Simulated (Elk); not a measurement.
# AlFe: which magnetic order is lowest

Aim: find out whether AlFe carries moments, and which collinear order costs least.

Method: PBE; all-electron APW+lo, Dirac cores, scalar-relativistic bands, in Elk 11.2.3 (patched build).

## (1) The starting structure

It takes space group Pm-3m (No. 221, cubic). The conventional cell has a = 2.910 Å, b = 2.910 Å, c = 2.910 Å, α = 90.00°, β = 90.00°, γ = 90.00°. Al has 8 Fe at 2.52 Å nearest. Nearest to Fe lie 8 Al at 2.52 Å. Farther neighbours are not listed.

As a file:

```cif
data_structure
_symmetry_space_group_name_H-M 'Pm-3m'
_symmetry_Int_Tables_number 221
_cell_length_a 2.9100
_cell_length_b 2.9100
_cell_length_c 2.9100
_cell_angle_alpha 90.000
_cell_angle_beta 90.000
_cell_angle_gamma 90.000
_cell_volume 24.64
loop_
_atom_site_label
_atom_site_type_symbol
_atom_site_symmetry_multiplicity
_atom_site_Wyckoff_symbol
_atom_site_fract_x
_atom_site_fract_y
_atom_site_fract_z
_atom_site_occupancy
Al1 Al 1 a 0.00000 0.00000 0.00000 1
Fe1 Fe 1 b 0.50000 0.50000 0.50000 1
```

## (2) Run 1 (ferro +)

The parallel start comes first: it fits the smallest cell, keeps the most symmetry and shows whether parallel moments form.

The last three numbers of an atom's line are a seed field in its sphere. It points against the wanted moment and shrinks by the factor reducebf each loop.

File elk.in:

```
tasks
  0
  33
  73

xctype
  20

rgkmax
  7.0

nempty
  12

swidth
  0.002

reducebf
  0.5

epsengy
  1e-05

maxscl
  100

lmaxi
  2

spinpol
  .true.

sppath
  './'

avec
  5.49910302266 0.00000000000 0.00000000000
  0.00000000000 5.49910302266 0.00000000000
  0.00000000000 0.00000000000 5.49910302266

atoms
  2
  'Al.in'
  1
  0.0000000000 0.0000000000 0.0000000000   0.000000 0.000000 0.000000
  'Fe.in'
  1
  0.5000000000 0.5000000000 0.5000000000   0.000000 0.000000 -0.140000

ngridk
  8 8 8

plot3d
  0 0 0
  1 0 0
  0 1 0
  0 0 1
  15 15 15
```

Command:

```bash
OMP_NUM_THREADS=4 elk
```

Numbers of over 12 decimals in the logs are rounded to 6 here.

The log of the run:

```text
Warning(gndstate): core states of species 1 leak from the muffin-tin :   0.4823859508E-03

--- INFO.OUT ---
┌─────────────────────────┐
│ Elk code version 11.2.3 │
└─────────────────────────┘

All units are atomic (Hartree, Bohr, etc.)

┌─────────────────────────────────────────────────┐
│ Ground-state run starting from atomic densities │
└─────────────────────────────────────────────────┘

Lattice vectors :
   5.499103023       0.000000000       0.000000000
   0.000000000       5.499103023       0.000000000
   0.000000000       0.000000000       5.499103023

Reciprocal lattice vectors :
   1.142583669       0.000000000       0.000000000
   0.000000000       1.142583669       0.000000000
   0.000000000       0.000000000       1.142583669

Unit cell volume      :    166.2936126
Brillouin zone volume :    1.491640055

Muffin-tin inner radius fraction :   0.1000000000E-01

Nuclei treated as point charges

Species : 1 (Al)
 parameters loaded from : Al.in
 name : aluminium
 nuclear charge    :   -13.00000000
 electronic charge :    13.00000000
 atomic mass :    49184.33496
 muffin-tin radius :    2.200000000
 number of radial points in muffin-tin :    793
 inner part over the whole radius :   0.9821194981E-02
 number on inner part of muffin-tin    :    552
 approximate nuclear radius :   0.5839653600E-04
 number of mesh points to nuclear radius :    244
 atomic positions (lattice), magnetic fields (Cartesian) :
  1 :   0.00000000  0.00000000  0.00000000    0.00000000  0.00000000  0.00000000

Species : 2 (Fe)
 parameters loaded from : Fe.in
 name : iron
 nuclear charge    :   -26.00000000
 electronic charge :    26.00000000
 atomic mass :    101799.2075
 muffin-tin radius :    2.400000000
 number of radial points in muffin-tin :    993
 inner part over the whole radius :   0.9896234358E-02
 number on inner part of muffin-tin    :    700
 approximate nuclear radius :   0.7160107270E-04
 number of mesh points to nuclear radius :    332
 atomic positions (lattice), magnetic fields (Cartesian) :
  1 :   0.50000000  0.50000000  0.50000000    0.00000000  0.00000000 -0.14000000

Total number of atoms per unit cell :    2
Total muffin-tin volume :    102.5080739
 ratio of muffin-tin to unit cell volume :   0.6164282097

Spin treatment :
 spin-polarised
 global magnetic field (Cartesian) :    0.000000000       0.000000000       0.000000000
 collinear magnetisation in z-direction

Number of Bravais lattice symmetries :   48
Number of crystal symmetries         :   48
Crystal has inversion symmetry
Real symmetric eigensolver will be used

k-point grid :      8     8     8
k-point offset :    0.000000000       0.000000000       0.000000000
k-point set is reduced with full crystal symmetry group
Total number of k-points :       35

Muffin-tin radius times maximum |G+k| :    7.000000000
 using average radius
Maximum |G+k| for APW functions       :    3.043478261
Maximum (1/2)|G+k|²                   :    4.631379962
Maximum |G| for potential and density :    12.00000000
Constant for pseudocharge density :    7
 order of it for each species :   14  14
 order of it for pair densities of each species (exact exchange by exxq0 0: 14) :    8  11
Radial integration step length :    1

G-vector grid sizes :     24    24    24
Number of G-vectors :     4945

Maximum angular momentum used for
 APW functions            :    8
 outer part of muffin-tin :    6
 inner part of muffin-tin :    2

Total nuclear charge    :   -39.00000000
Total core charge       :    14.00000000
Total valence charge    :    25.00000000
Total excess charge     :    0.000000000
Total electronic charge :    39.00000000

Effective Wigner radius, rₛ :    1.005944724

Number of empty states         :     24
Total number of valence states :     74
Total number of core states    :     14

Third-order local-orbitals added for an l without core states : T
Total number of local-orbitals :     33

Exchange-correlation functional :     20     0     0
 Perdew-Burke-Ernzerhof, Phys. Rev. Lett. 77, 3865 (1996)
 gradient requirement :    1
 generalised gradient approximation (GGA)

Smearing type :    3
 Fermi-Dirac
Smearing width :   0.2000000000E-02
Effective electronic temperature (K) :    631.5500496

Mixing type :    3
 Broyden mixing, J. Phys. A: Math. Gen. 17, L317 (1984)

Kohn-Sham potential initialised from atomic data

┌──────────────────────────────┐
│ Self-consistent loop started │
└──────────────────────────────┘

┌─────────────────┐
│ Loop number : 1 │
└─────────────────┘

Energies :
 Fermi                       :     0.225897
 sum of occupied eigenvalues :     -867.90159265771
 electron kinetic            :      1533.6416493417
 core electron kinetic       :      1330.6633818765
 Coulomb                     :     -2974.7954026074
 Coulomb potential           :     -2300.3991796710
 nuclear-nuclear             :     -267.28223373280
 electron-nuclear            :     -3123.7570518391
 Hartree                     :      416.24388296447
 Madelung                    :     -1824.5958127719
 xc potential                :     -101.03841019812
 xc effective B-field        :    -0.81953750610922E-01
 external B-field            :      0.000000
 exchange                    :     -72.995718399282
 correlation                 :     -1.731229
 electron entropic           :    -0.10152154467766E-02
 total energy                :     -1515.8817154286
 (external B-field energy excluded from total)

Density of states at Fermi energy :    73.25305634
 (states/Hartree/unit cell)

Estimated indirect band gap :   0.5389426694E-03
 from k-point 23 to k-point 13
Estimated direct band gap   :   0.2748733321E-02
 at k-point 13

Charges :
 core                        :    14.00000000
 valence                     :    25.00000000
 interstitial                :    2.310055755
 muffin-tins (core leakage)
  species : 1 (Al)
   atom 1                    :    11.31760253     (  0.5127330540E-03)
  species : 2 (Fe)
   atom 1                    :    25.37234172     ( -0.2258117497E-06)
 total in muffin-tins        :    36.68994425
 total calculated charge     :    38.99956402
 total charge                :    39.00000000
 error                       :   0.4359782826E-03

Moments :
 interstitial                :  -0.5238805595E-01
 muffin-tins
  species : 1 (Al)
   atom 1                    :  -0.6246189817E-01
  species : 2 (Fe)
   atom 1                    :    2.055519233
 total in muffin-tins        :    1.993057335
 total moment                :    1.940669279

┌─────────────────┐
│ Loop number : 2 │
└─────────────────┘

Energies :
 Fermi                       :     0.227105
 sum of occupied eigenvalues :     -867.86177706720
 electron kinetic            :      1533.4618883980
 core electron kinetic       :      1330.9129228371
 Coulomb                     :     -2974.7538457244
 Coulomb potential           :     -2300.4450831896
 nuclear-nuclear             :     -267.28223373280
 electron-nuclear            :     -3123.6269216986
 Hartree                     :      416.15530970702
 Madelung                    :     -1824.5313041296
 xc potential                :     -100.79490216971
 xc effective B-field        :    -0.81895923708749E-01
 external B-field            :      0.000000
 exchange                    :     -72.990766665877
 correlation                 :     -1.731222
 electron entropic           :    -0.10147925883999E-02
 total energy                :     -1516.0149611938
 (external B-field energy excluded from total)

Density of states at Fermi energy :    73.19689178
 (states/Hartree/unit cell)

Estimated indirect band gap :   0.5852588563E-03
 from k-point 23 to k-point 13
Estimated direct band gap   :   0.2759963016E-02
 at k-point 13

Charges :
 core                        :    14.00000000
 valence                     :    25.00000000
 interstitial                :    2.312507465
 muffin-tins (core leakage)
  species : 1 (Al)
   atom 1                    :    11.31983211     (  0.5123536620E-03)
  species : 2 (Fe)
   atom 1                    :    25.36766043     ( -0.2258117018E-06)
 total in muffin-tins        :    36.68749253
 total calculated charge     :    38.99956423
 total charge                :    39.00000000
 error                       :   0.4357723048E-03

Moments :
 interstitial                :  -0.5238689777E-01
 muffin-tins
  species : 1 (Al)
   atom 1                    :  -0.6261350619E-01
  species : 2 (Fe)
   atom 1                    :    2.054904795
 total in muffin-tins        :    1.992291289
 total moment                :    1.939904391

RMS change in Kohn-Sham potential (target) :    4.010012025     (  0.1000000000E-05)
Absolute change in total energy (target)   :   0.1332457652     (  0.1000000000E-04)

[... loops 3 to 15 left out ...]

┌──────────────────┐
│ Loop number : 16 │
└──────────────────┘

Energies :
 Fermi                       :     0.312034
 sum of occupied eigenvalues :     -864.70376408112
 electron kinetic            :      1533.2955001619
 core electron kinetic       :      1330.6878252951
 Coulomb                     :     -2974.3170164913
 Coulomb potential           :     -2301.2681697273
 nuclear-nuclear             :     -267.28223373280
 electron-nuclear            :     -3121.9147974611
 Hartree                     :      414.88001470264
 Madelung                    :     -1823.6829316276
 xc potential                :     -96.718252624883
 xc effective B-field        :    -0.12841894293629E-01
 external B-field            :      0.000000
 exchange                    :     -72.889985484952
 correlation                 :     -1.734298
 electron entropic           :    -0.84866295690916E-03
 total energy                :     -1515.6466489264
 (external B-field energy excluded from total)

Density of states at Fermi energy :    63.58763594
 (states/Hartree/unit cell)

Estimated indirect band gap :   0.9656963752E-03
 from k-point 29 to k-point 6
Estimated direct band gap   :   0.1657181881E-02
 at k-point 29

Charges :
 core                        :    14.00000000
 valence                     :    25.00000000
 interstitial                :    2.339586812
 muffin-tins (core leakage)
  species : 1 (Al)
   atom 1                    :    11.37926347     (  0.4823859214E-03)
  species : 2 (Fe)
   atom 1                    :    25.28114972     ( -0.2258116041E-06)
 total in muffin-tins        :    36.66041319
 total calculated charge     :    38.99957953
 total charge                :    39.00000000
 error                       :   0.4204703409E-03

Moments :
 interstitial                :  -0.1705390147E-01
 muffin-tins
  species : 1 (Al)
   atom 1                    :  -0.3411819285E-01
  species : 2 (Fe)
   atom 1                    :   0.8033888496
 total in muffin-tins        :   0.7692706567
 total moment                :   0.7522167553

RMS change in Kohn-Sham potential (target) :   0.6998321707E-06 (  0.1000000000E-05)
Absolute change in total energy (target)   :   0.4105675998E-05 (  0.1000000000E-04)

Convergence targets achieved

┌──────────────────┐
│ Loop number : 17 │
└──────────────────┘

Energies :
 Fermi                       :     0.312034
 sum of occupied eigenvalues :     -864.70376392869
 electron kinetic            :      1533.2955068278
 core electron kinetic       :      1330.6878237505
 Coulomb                     :     -2974.3170239831
 Coulomb potential           :     -2301.2681641142
 nuclear-nuclear             :     -267.28223373280
 electron-nuclear            :     -3121.9148178285
 Hartree                     :      414.88002757823
 Madelung                    :     -1823.6829419260
 xc potential                :     -96.718263949635
 xc effective B-field        :    -0.12842568538087E-01
 external B-field            :      0.000000
 exchange                    :     -72.889986602537
 correlation                 :     -1.734298
 electron entropic           :    -0.84865440843221E-03
 total energy                :     -1515.6466508285
 (external B-field energy excluded from total)

Density of states at Fermi energy :    63.58702396
 (states/Hartree/unit cell)

Estimated indirect band gap :   0.9658848681E-03
 from k-point 29 to k-point 6
Estimated direct band gap   :   0.1657587804E-02
 at k-point 29

Charges :
 core                        :    14.00000000
 valence                     :    25.00000000
 interstitial                :    2.339586535
 muffin-tins (core leakage)
  species : 1 (Al)
   atom 1                    :    11.37926350     (  0.4823859508E-03)
  species : 2 (Fe)
   atom 1                    :    25.28114997     ( -0.2258117107E-06)
 total in muffin-tins        :    36.66041347
 total calculated charge     :    38.99957953
 total charge                :    39.00000000
 error                       :   0.4204701768E-03

Moments :
 interstitial                :  -0.1706477622E-01
 muffin-tins
  species : 1 (Al)
   atom 1                    :  -0.3412316918E-01
  species : 2 (Fe)
   atom 1                    :   0.8034061711
 total in muffin-tins        :   0.7692830019
 total moment                :   0.7522182257

┌──────────────────────────────┐
│ Self-consistent loop stopped │
└──────────────────────────────┘

Warning : core states of species 1 leak from the muffin-tin :   0.4823859508E-03

Wrote STATE.OUT
```

Wall time 19 s (4 threads of Arm Neoverse V2, shared host); peak memory 0.13 GiB.

This step gave:

```
density of states at the Fermi level : 2.337 states/eV/cell
moment between the spheres           : -0.01707 μB
magnetization                        : 0.7522 μB
final state                          : ferromagnetic
largest moment                       : 0.8034 μB
```

After 17 cycles the largest moment stands at 0.803 μB.

(Part 1 of 2 ends here.)

[Logs and program files are shortened in this print: banners, set-up blocks, solver, clock and traceback lines can be left out without a mark of their own.]

[Logs are printed without paths, hosts, clocks, repeated set-up lines and the standing remarks that a program may print on its own settings, such as how far it seeks lower states.]

[Hosts, paths, dates, database ids (printed as entryN), source tags and the programs' standing remarks are cut or masked in the printed files.]

[Where a cell is said to come from a database of computed structures, the database is the Materials Project.]
